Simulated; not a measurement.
**Be(0001) / 5.0 Å vacuum / Be(0001): how fine must the k-mesh be?**

A convergence test of the meshes for Be(0001) / 5.0 Å vacuum / Be(0001).

Method: plane-wave DFT, PBE, PAW files; density and current solved under bias between two reservoirs (Landauer), atoms on ideal sites.

This is a report of a sequence of runs, with most program output left out.

### Step 1. The structure

The cell holds 28 atoms: 28 Be. Cell: a = 2.287 Å, b = 2.287 Å, c = 65.583 Å, α = 90.0°, β = 90.0°, γ = 120.0°. It derives from Be. Regions: left lead, 14 atoms (14 Be); right lead, 14 atoms (14 Be). Vacuum lies along c.

### Step 2. Transmission mesh of span 12 Å

This rung takes 6×6 points for the density and 8×8 for the transmission; the ladder names a rung by the width, 12 Å, that the transmission's count times the spacing of lattice rows has to reach. The coarsest rung comes first, to see how wrong a quick look can be.

n

Contents of input.yaml:

```yaml
crystal:
  lattice:
    - [2.2866, 0.0, 0.0]
    - [-1.1433, 1.9802536883, 0.0]
    - [0.0, 0.0, 65.5829]
  atoms:
    - { symbol: Be, position: [0.3333333333, 0.6666666667, 0.1067351398] }
    - { symbol: Be, position: [0.6666666667, 0.3333333333, 0.1340539988] }
    - { symbol: Be, position: [0.3333333333, 0.6666666667, 0.1613728579] }
    - { symbol: Be, position: [0.6666666667, 0.3333333333, 0.1886917169] }
    - { symbol: Be, position: [0.3333333333, 0.6666666667, 0.2160105759] }
    - { symbol: Be, position: [0.6666666667, 0.3333333333, 0.243329435] }
    - { symbol: Be, position: [0.3333333333, 0.6666666667, 0.270648294] }
    - { symbol: Be, position: [0.6666666667, 0.3333333333, 0.297967153] }
[... 16 atom lines left out ...]
    - { symbol: Be, position: [0.6666666667, 0.3333333333, 0.8113082831] }
    - { symbol: Be, position: [0.3333333333, 0.6666666667, 0.8386271421] }
    - { symbol: Be, position: [0.6666666667, 0.3333333333, 0.8659460012] }
    - { symbol: Be, position: [0.3333333333, 0.6666666667, 0.8932648602] }
kpoints:
  mp_grid: { grid: [6, 6, 1] }
hamiltonian:
  xc: pbe
scf:
  occupations: { method: fermi_dirac, width: 0.1 }
  max_iter: 80
output:
  current_voltage:
    leads: [[6, 8], [20, 22]]
    bias: [0.5]
    kmesh: [8, 8]
    de: 0.036
    electrode_ends: [13, 14]
  write_potential: true
  write_density: true
  volumetric_format: npy
```

Launch:

```console
$ dft run input.yaml --threads 8 --pin off --max-ram 14336MiB --backend cpu --events-out ev --progress --plain --runs-dir out
```

Elapsed: 28 s, on 8 threads of Arm Neoverse N1, shared host; peak memory 1 GiB; 3.3 min of CPU time.

The run finished; it serves as a test, and its numbers are not taken as the result.

### Step 3. Transmission mesh of span 25 Å

This rung takes 10×10 points for the density and 14×14 for the transmission; the ladder names a rung by the width, 25 Å, that the transmission's count times the spacing of lattice rows has to reach.

,

Edit input.yaml of step 2 so:

```diff
@@ -35,3 +35,3 @@
 kpoints:
-  mp_grid: { grid: [6, 6, 1] }
+  mp_grid: { grid: [10, 10, 1] }
 hamiltonian:
@@ -45,3 +45,3 @@
     bias: [0.5]
-    kmesh: [8, 8]
+    kmesh: [14, 14]
     de: 0.036
```

Wall time 42 s (8 threads); peak memory 1.2 GiB.

The run finished; it serves as a test, and its numbers are not taken as the result.

### Step 4. Transmission mesh of span 50 Å

This rung takes 10×10 points for the density and 26×26 for the transmission; the ladder names a rung by the width, 50 Å, that the transmission's count times the spacing of lattice rows has to reach.

 

Edit input.yaml of step 3 so:

```diff
@@ -45,3 +45,3 @@
     bias: [0.5]
-    kmesh: [14, 14]
+    kmesh: [26, 26]
     de: 0.036
```

Elapsed: 56 s, on 8 threads; peak memory 1.2 GiB.

This step gave:

```
free energy                               : -2595.1185 eV
energy at zero smearing                   : -2595.0312 eV
Fermi energy                              : 4.620 eV
conductance at 0 V                        : 1.13e12 S/m²
conductance at 0 V per cell               : 6.61e-4 G₀
current at 0.5 V                          : 8.99e-9 A
voltage drop at 0.5 V                     : 0.4939 V
cell area                                 : 4.528 Å²
I/V at the lowest positive bias, per cell : 2.32e-4 G₀
```

Cell area 4.528 Å². The current through one cell, I by bias:

| bias (V) | current through one cell, I (nA) |
| --- | --- |
| 0.000 | 0 |
| 0.500 | 8.99 |

Curves for up to five of the biases; the window between the two Fermi levels is ±V/2. Table of transmission per spin, zone mean by energy, zero at the mean Fermi level; read off at these points:

| energy (eV) | 0 V | 0.5 V |
| --- | --- | --- |
| -0.540 | - | 3.2e-4 |
| -0.504 | - | 3.2e-4 |
| -0.468 | - | 3.2e-4 |
| -0.432 | - | 3.4e-4 |
| -0.396 | - | 3.5e-4 |
| -0.360 | - | 3.5e-4 |
| -0.324 | - | 3.6e-4 |
| -0.288 | 4.0e-4 | 3.7e-4 |
| -0.252 | 4.1e-4 | 3.0e-4 |
| -0.216 | 4.3e-4 | 3.6e-4 |
| -0.180 | 4.5e-4 | 2.4e-4 |
| -0.144 | 4.8e-4 | 2.4e-4 |
| -0.108 | 5.2e-4 | 2.5e-4 |
| -0.072 | 5.9e-4 | 2.5e-4 |
| -0.036 | 5.1e-4 | 2.6e-4 |
| 0.000 | 5.3e-4 | 2.6e-4 |
| 0.036 | 0.00145 | 1.7e-4 |
| 0.072 | 3.1e-4 | 1.6e-4 |
| 0.108 | 3.3e-4 | 1.5e-4 |
| 0.144 | 3.5e-4 | 2.0e-4 |
| 0.180 | 3.8e-4 | 2.0e-4 |
| 0.216 | 4.2e-4 | 2.1e-4 |
| 0.252 | 3.4e-4 | 2.3e-4 |
| 0.288 | 2.1e-4 | 3.1e-4 |
| 0.324 | - | 3.1e-4 |
| 0.360 | - | 3.2e-4 |
| 0.396 | - | 3.3e-4 |
| 0.432 | - | 3.4e-4 |
| 0.468 | - | 2.3e-4 |
| 0.504 | - | 2.3e-4 |
| 0.540 | - | 1.9e-4 |

Table of open channels of the leads at 0 V, zone mean by energy, zero at the Fermi level:

| energy (eV) | channels left | channels right |
| --- | --- | --- |
| -0.288 | 0.284 | 0.284 |
| -0.252 | 0.266 | 0.266 |
| -0.216 | 0.249 | 0.249 |
| -0.180 | 0.249 | 0.249 |
| -0.144 | 0.249 | 0.249 |
| -0.108 | 0.222 | 0.222 |
| -0.072 | 0.204 | 0.204 |
| -0.036 | 0.204 | 0.204 |
| 0.000 | 0.186 | 0.186 |
| 0.036 | 0.186 | 0.186 |
| 0.072 | 0.169 | 0.169 |
| 0.108 | 0.151 | 0.151 |
| 0.144 | 0.151 | 0.151 |
| 0.180 | 0.142 | 0.142 |
| 0.216 | 0.142 | 0.142 |
| 0.252 | 0.142 | 0.142 |
| 0.288 | 0.124 | 0.124 |

The Hartree potential energy less that at 0 V, planar mean, 0.5 V by z:

| z (Å) | Hartree potential energy less that at 0 V, planar mean, 0.5 V (eV) |
| --- | --- |
| 2.5 | 0.112 |
| 5.0 | 0.220 |
| 7.5 | 0.250 |
| 10.0 | 0.250 |
| 12.5 | 0.250 |
| 15.0 | 0.249 |
| 17.5 | 0.249 |
| 20.0 | 0.247 |
| 22.5 | 0.248 |
| 25.0 | 0.249 |
| 27.5 | 0.246 |
| 30.0 | 0.240 |
| 32.5 | 0.0371 |
| 35.0 | -0.233 |
| 37.5 | -0.247 |
| 40.0 | -0.247 |
| 42.5 | -0.247 |
| 45.0 | -0.244 |
| 47.5 | -0.244 |
| 50.0 | -0.250 |
| 52.5 | -0.251 |
| 55.0 | -0.250 |
| 57.5 | -0.249 |
| 60.0 | -0.237 |
| 62.5 | -0.138 |
| 65.0 | -0.0266 |

The biased cycles converged, and the potential of a lead differs from one period to the next by at most 88 meV, more than the few hundredths of an eV wanted.

### Step 5. Transmission mesh of span 90 Å

This rung takes 15×15 points for the density and 46×46 for the transmission; the ladder names a rung by the width, 90 Å, that the transmission's count times the spacing of lattice rows has to reach.

Å

Edit input.yaml of step 4 so:

```diff
@@ -35,3 +35,3 @@
 kpoints:
-  mp_grid: { grid: [10, 10, 1] }
+  mp_grid: { grid: [15, 15, 1] }
 hamiltonian:
@@ -45,3 +45,3 @@
     bias: [0.5]
-    kmesh: [26, 26]
+    kmesh: [46, 46]
     de: 0.036
```

Elapsed: 2.3 min, on 8 threads; peak memory 1.7 GiB; 16 min of CPU time.

This step gave:

| Property | Result |
| --- | --- |
| free energy | -2595.3985 eV |
| energy at zero smearing | -2595.3435 eV |
| Fermi energy | 4.712 eV |
| conductance at 0 V | 7.30e11 S/m² |
| conductance at 0 V per cell | 4.27e-4 G₀ |
| current at 0.5 V | 7.64e-9 A |
| voltage drop at 0.5 V | 0.4788 V |
| I/V at the lowest positive bias, per cell | 1.97e-4 G₀ |

Cell area 4.528 Å². Current through one cell, I against bias:

| bias (V) | current through one cell, I (nA) |
| --- | --- |
| 0.000 | 0 |
| 0.500 | 7.64 |

Curves for up to five of the biases; the window between the two Fermi levels is ±V/2. The transmission per spin, zone mean by energy, zero at the mean Fermi level; read off at these points:

| energy (eV) | 0 V | 0.5 V |
| --- | --- | --- |
| -0.540 | - | 2.5e-4 |
| -0.504 | - | 2.6e-4 |
| -0.468 | - | 2.6e-4 |
| -0.432 | - | 2.8e-4 |
| -0.396 | - | 2.5e-4 |
| -0.360 | - | 2.9e-4 |
| -0.324 | - | 2.2e-4 |
| -0.288 | 3.2e-4 | 2.3e-4 |
| -0.252 | 3.6e-4 | 1.9e-4 |
| -0.216 | 4.0e-4 | 2.0e-4 |
| -0.180 | 3.4e-4 | 1.7e-4 |
| -0.144 | 4.2e-4 | 1.7e-4 |
| -0.108 | 3.0e-4 | 2.0e-4 |
| -0.072 | 3.3e-4 | 3.6e-4 |
| -0.036 | 4.9e-4 | 1.9e-4 |
| 0.000 | 2.8e-4 | 1.8e-4 |
| 0.036 | 3.9e-4 | 1.8e-4 |
| 0.072 | 2.3e-4 | 2.2e-4 |
| 0.108 | 2.6e-4 | 2.4e-4 |
| 0.144 | 4.3e-4 | 1.9e-4 |
| 0.180 | 3.0e-4 | 2.3e-4 |
| 0.216 | 2.8e-4 | 1.8e-4 |
| 0.252 | 2.9e-4 | 1.4e-4 |
| 0.288 | 3.0e-4 | 1.6e-4 |
| 0.324 | - | 1.5e-4 |
| 0.360 | - | 1.8e-4 |
| 0.396 | - | 2.0e-4 |
| 0.432 | - | 2.6e-4 |
| 0.468 | - | 2.1e-4 |
| 0.504 | - | 1.7e-4 |
| 0.540 | - | 2.3e-4 |

The open channels of the leads at 0 V, zone mean by energy, zero at the Fermi level:

| energy (eV) | channels left | channels right |
| --- | --- | --- |
| -0.288 | 0.213 | 0.213 |
| -0.252 | 0.207 | 0.207 |
| -0.216 | 0.201 | 0.201 |
| -0.180 | 0.193 | 0.193 |
| -0.144 | 0.181 | 0.181 |
| -0.108 | 0.164 | 0.164 |
| -0.072 | 0.176 | 0.176 |
| -0.036 | 0.176 | 0.176 |
| 0.000 | 0.170 | 0.170 |
| 0.036 | 0.179 | 0.179 |
| 0.072 | 0.153 | 0.153 |
| 0.108 | 0.142 | 0.142 |
| 0.144 | 0.139 | 0.139 |
| 0.180 | 0.133 | 0.133 |
| 0.216 | 0.136 | 0.136 |
| 0.252 | 0.125 | 0.125 |
| 0.288 | 0.113 | 0.113 |

The Hartree potential energy less that at 0 V, planar mean, 0.5 V by z:

| z (Å) | Hartree potential energy less that at 0 V, planar mean, 0.5 V (eV) |
| --- | --- |
| 2 | 0.0889 |
| 4 | 0.179 |
| 6 | 0.249 |
| 8 | 0.252 |
| 10 | 0.252 |
| 12 | 0.252 |
| 14 | 0.251 |
| 16 | 0.250 |
| 18 | 0.248 |
| 20 | 0.246 |
| 22 | 0.243 |
| 24 | 0.241 |
| 26 | 0.239 |
| 28 | 0.239 |
| 30 | 0.236 |
| 32 | 0.110 |
| 34 | -0.204 |
| 36 | -0.239 |
| 38 | -0.239 |
| 40 | -0.238 |
| 42 | -0.237 |
| 44 | -0.234 |
| 46 | -0.233 |
| 48 | -0.242 |
| 50 | -0.247 |
| 52 | -0.249 |
| 54 | -0.250 |
| 56 | -0.250 |
| 58 | -0.249 |
| 60 | -0.240 |
| 62 | -0.163 |
| 64 | -0.0737 |

The conductance at 0 V is 7.3e11 S/m², 35 % under the 1.1e12 S/m² of the last finished run.

### Step 6. The ladder

This step: plane-wave DFT, PBE, PAW files; density and current solved under bias between two reservoirs (Landauer), atoms on ideal sites; current against the mesh across the current.

The current at 0.5 V by span of the transmission's mesh:

| span of the transmission's mesh (Å) | current at 0.5 V (nA) |
| --- | --- |
| 12.0 | 29.9 |
| 25.0 | 13.2 |
| 50.0 | 8.99 |
| 90.0 | 7.64 |

Conductance at 0 V against span of the transmission's mesh:

| span of the transmission's mesh (Å) | conductance at 0 V (S/m²) |
| --- | --- |
| 12.0 | 2.5e12 |
| 25.0 | 8.5e11 |
| 50.0 | 1.1e12 |
| 90.0 | 7.3e11 |

### Step 7. Summary of results

| Property | Result |
| --- | --- |
| current at 0.5 V, least span asked of the mesh across the current 50 Å | 0.008993 µA |
| current at 0.5 V, least span asked of the mesh across the current 90 Å | 0.007645 µA |

**Reading.** Over the ladder the current at 0.5 V spans 291 %. Against the dearest finished run (2.3 min), the cheapest (28 s) is 291 % off in the current and the next-dearest (56 s) 18 %. The dearest run is a reference, not a converged limit. Both meshes change along the ladder, but the two middle rungs share the density's mesh: between them the current moves by 32 %, the effect of the transmission's mesh alone. On every other k-point the current of the dearest run differs by up to 9.6 % (at 0.5 V), a sign, though no proof, that the mesh serves. The drop across the junction at 0.5 V runs from 0.479 to 0.494 V, and the leads' misfit from 69 to 300 meV.

[Logs are printed without paths, hosts, clocks, repeated set-up lines and the standing remarks that a program may print on its own settings, such as how far it seeks lower states.]

[Hosts, paths, dates, database ids (printed as entryN), source tags and the programs' standing remarks are cut or masked in the printed files.]
